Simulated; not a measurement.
# Converging the field response of a BaO (001) film, part 3 of 3

Which settings does the induced dipole of a BaO (001) film need, and which can be cut?

Plane-wave DFT, PBE, built-in PAW (the session's first sound run).

So far, equivalent conductor thickness p/(ε₀AE) (Å): step 2 (single point, setting first choice) 11.5; step 15 (run, box 29.1 Å (run 3)) 11.5; step 16 (run, box 29.1 Å (run 4)) 11.4; step 17 (single point, box 29.1 Å (run 8)) 11.5; step 18 (run, box 29.1 Å (run 5)) 11.5.

**19. Run, box 29.1 Å (run 6)**

This step: plane-wave DFT, LDA, built-in PAW.

File input.yaml:

```yaml
crystal:
  lattice:
    - [3.91737157, 0.0, 0.0]
    - [0.0, 3.91737157, 0.0]
    - [0.0, 0.0, 29.08]
  atoms:
    - { symbol: Ba, position: [0.5, 0.5, 0.3094910591] }
    - { symbol: O, position: [0.0, 0.0, 0.3094910591] }
    - { symbol: Ba, position: [0.0, 0.0, 0.4047455296] }
    - { symbol: O, position: [0.5, 0.5, 0.4047455296] }
    - { symbol: Ba, position: [0.5, 0.5, 0.5] }
    - { symbol: O, position: [0.0, 0.0, 0.5] }
    - { symbol: Ba, position: [0.0, 0.0, 0.5952544704] }
    - { symbol: O, position: [0.5, 0.5, 0.5952544704] }
    - { symbol: Ba, position: [0.5, 0.5, 0.6905089409] }
    - { symbol: O, position: [0.0, 0.0, 0.6905089409] }
kpoints:
  mp_grid: { grid: [8, 8, 1] }
hamiltonian:
  xc: lda
scf:
  occupations: { method: fixed }
  convergence: { dr2_threshold: 1.0e-10 }
efield:
  axis: 3
  dipole_correction: true
  ramp_position: 0.97
  ramp_width: 0.06
  amplitude: 0.1
output:
  write_potential: true
  write_density: true
  volumetric_format: npy
```

Run with:

```
dft run input.yaml --threads 4 --pin off --max-ram 6144MiB --backend cpu --events-out ev --progress --plain --runs-dir out
```

Numbers of over 12 decimals in the logs are rounded to 6 here.

Log:

```text
[...]
Crystal: 10 atoms, lattice volume = 446.256 Å³
Basis set: ecut = 420 eV, 8809 PW (Γ)
Bands: 50, of which v1, the nominal top of the filled ones, is band 40 counted from 1 (39 counted from 0)
Symmetry: 8 space group operations
k-points: 15 of 64
[...]
k-point 0: bands = [... 36 lower, 1.7343, 1.8067, 1.9739, 1.9739, 3.8569, 4.2740, 4.2777, 4.7770, ... 6 higher]
  k-point 1: bands = [... 36 lower, 1.5631, 1.7050, 1.7731, 1.8022, 4.2317, 4.4560, 4.6294, 4.9719, ... 6 higher]
  k-point 2: bands = [... 36 lower, 1.2043, 1.3089, 1.4167, 1.6619, 4.9025, 5.2184, 5.4244, 5.5527, ... 6 higher]
  k-point 14: bands = [... 36 lower, 1.9234, 1.9234, 2.1602, 2.1602, 4.0541, 4.0541, 4.9095, 4.9095, ... 6 higher]
[key lines of the parts left out:]
SCF converged after 14 iterations
Free energy (F): -31686.721355 eV
Fermi energy:    2.160206 eV
Dipole field:    D = 0.039362 V/Å  (p = 0.097073 e·Å, saw-weighted, corrected)
```

Wall time 9.6 s (4 threads of Intel Xeon Platinum 8488C (Sapphire Rapids), shared host); peak memory 0.99 GiB; 37 s of CPU time.

The dipole corresponds to a conductor 11.446 Å thick, -0.26 % from the first choice, at 0.94 times its CPU time.

**20. Run, box 29.1 Å (run 7)**

This step: plane-wave DFT, PBE, norm-conserving.

Edit input.yaml of step 19 so:

```diff
@@ -19,3 +19,4 @@
 hamiltonian:
-  xc: lda
+  xc: pbe
+  pseudopotentials: { kind: nc }
 scf:
```

Log:

```text
[...]
Crystal: 10 atoms, lattice volume = 446.256 Å³
Basis set: ecut = 1240 eV, 44303 PW (Γ)
Bands: 50, of which v1, the nominal top of the filled ones, is band 40 counted from 1 (39 counted from 0)
Symmetry: 8 space group operations
k-points: 15 of 64
[...]
k-point 0: bands = [... 36 lower, 2.1452, 2.2094, 2.3875, 2.3875, 4.3855, 4.5052, 4.7990, 5.0572, ... 6 higher]
  k-point 1: bands = [... 36 lower, 1.9762, 2.1267, 2.1792, 2.2180, 4.6671, 4.7536, 5.1483, 5.2290, ... 6 higher]
  k-point 2: bands = [... 36 lower, 1.6378, 1.7232, 1.8377, 2.0690, 5.1046, 5.6664, 5.7266, 6.0549, ... 6 higher]
  k-point 14: bands = [... 36 lower, 2.3289, 2.3289, 2.5688, 2.5688, 4.5740, 4.5740, 5.4095, 5.4095, ... 6 higher]
[key lines of the parts left out:]
SCF converged after 16 iterations
Free energy (F): -6141.015545 eV
Fermi energy:    2.568751 eV
Dipole field:    D = 0.039444 V/Å  (p = 0.097275 e·Å, saw-weighted, corrected)
```

It took 57 s on 4 threads; peak memory 3.4 GiB; 3.8 min of CPU time.

The dipole corresponds to a conductor 11.470 Å thick, -0.06 % from the first choice, at 5.7 times its CPU time.

**21. Single point, box 29.1 Å (run 9)**

This step: plane-wave DFT, PBE, JTH PAW.

Edit input.yaml of step 20 so:

```diff
@@ -20,3 +20,3 @@
   xc: pbe
-  pseudopotentials: { kind: nc }
+  pseudopotentials: { kind: paw, source: jth }
 scf:
```

Log:

```text
[...]
k-point 0: bands = [... 36 lower, 2.2571, 2.2571, 2.4941, 2.4941, 4.3587, 4.5356, 4.7940, 5.0773, ... 6 higher]
  k-point 1: bands = [... 36 lower, 2.0739, 2.1958, 2.2376, 2.3105, 4.6981, 4.7490, 5.1657, 5.2503, ... 6 higher]
  k-point 2: bands = [... 36 lower, 1.6952, 1.7657, 1.9031, 2.1088, 5.1362, 5.6896, 5.7654, 6.1156, ... 6 higher]
  k-point 14: bands = [... 36 lower, 2.3831, 2.3831, 2.6177, 2.6177, 4.5544, 4.5544, 5.4200, 5.4200, ... 6 higher]
[key lines of the parts left out:]
SCF converged after 16 iterations
Free energy (F): -32520.969243 eV
Fermi energy:    2.617706 eV
Dipole field:    D = 0.039798 V/Å  (p = 0.098148 e·Å, saw-weighted, corrected)
```

It took 57 s on 4 threads; peak memory 4.2 GiB; 3.7 min of CPU time.

The dipole corresponds to a conductor 11.573 Å thick, +0.84 % from the first choice, at 5.7 times its CPU time.

**22. The series together**

Times are for 4 threads of Intel Xeon Platinum 8488C (Sapphire Rapids), shared host. The series side by side:

| no. | setting | equivalent conductor thickness p/(ε₀AE) (Å) | time | memory (GiB) |
| --- | --- | --- | --- | --- |
| 1 | first choice | 11.48 | 11 s | 1.00 |
| 2 | cutoff 250 eV | 11.51 | 4.5 s | 0.65 |
| 3 | cutoff 330 eV | 11.48 | 6.6 s | 0.79 |
| 4 | cutoff 600 eV | 11.48 | 17 s | 1.5 |
| 5 | mesh 1x1 | 13.64 | 1 s | 0.46 |
| 6 | mesh 2x2 | 11.69 | 1.9 s | 0.72 |
| 7 | mesh 4x4 | 11.48 | 3.8 s | 0.77 |
| 8 | mesh 16x16 | 11.48 | 31 s | 1.5 |
| 9 | vacuum 10 Å | 11.42 | 6.8 s | 0.80 |
| 10 | vacuum 14 Å | 11.47 | 8.6 s | 0.9 |
| 11 | vacuum 26 Å | 11.48 | 13 s | 1.2 |
| 12 | field 0.005 V/Å | 11.47 | 9.6 s | 0.99 |
| 13 | field 0.03 V/Å | 11.47 | 9.6 s | 1.00 |
| 14 | field 0.3 V/Å | 11.50 | 10 s | 0.99 |
| 15 | SCF threshold 1e-04 eV | 11.39 | 9 s | 0.99 |
| 16 | SCF threshold 1e-06 eV | 11.47 | 9.2 s | 1.0 |
| 17 | SCF threshold 1e-08 eV | 11.48 | 9.4 s | 0.99 |
| 18 | LDA, built-in PAW (420 eV) | 11.45 | 9.6 s | 0.99 |
| 19 | PBE, norm-conserving (1240 eV) | 11.47 | 57 s | 3.4 |
| 20 | PBE, JTH PAW (1380 eV) | 11.57 | 57 s | 4.2 |

**23. What came out**

| Property | Result |
| --- | --- |
| equivalent conductor thickness, first choice | 11.48 Å |
| equivalent conductor thickness, cutoff 600 eV | 11.48 Å |
| equivalent conductor thickness, mesh 1x1 | 13.64 Å |
| equivalent conductor thickness, mesh 2x2 | 11.69 Å |
| equivalent conductor thickness, vacuum 26 Å | 11.48 Å |
| equivalent conductor thickness, LDA, built-in PAW (420 eV) | 11.45 Å |

**Reading.** The first choice gives 11.48 Å. Numerical settings off by more than 1 % against it: mesh 1x1 (+18.9 %) and mesh 2x2 (+1.9 %). The cheapest single change that stays within 0.5 % is mesh 4x4, at 36 % of the CPU time. Functionals and files move it by -0.3 % (LDA, built-in PAW (420 eV)), -0.1 % (PBE, norm-conserving (1240 eV)) and +0.8 % (PBE, JTH PAW (1380 eV)). The film is symmetric and its atoms are held, so the dipole is the electronic response to the field alone. Times of a few seconds on a shared host rank the settings only roughly. In 1 run of the series (vacuum 10 Å) the program warns that electrons reach the sawtooth's ramp, which makes dipole and work function less sure.

[Logs are printed without paths, hosts, clocks, repeated set-up lines and the standing remarks that a program may print on its own settings, such as how far it seeks lower states.]

[Hosts, paths, dates, database ids (printed as entryN), source tags and the programs' standing remarks are cut or masked in the printed files.]

[Maps of the electrostatic potential energy from the program leave out the sawtooth potential of an applied field or a dipole correction, so their vacuum need not be flat; planar profiles and work functions include it.]
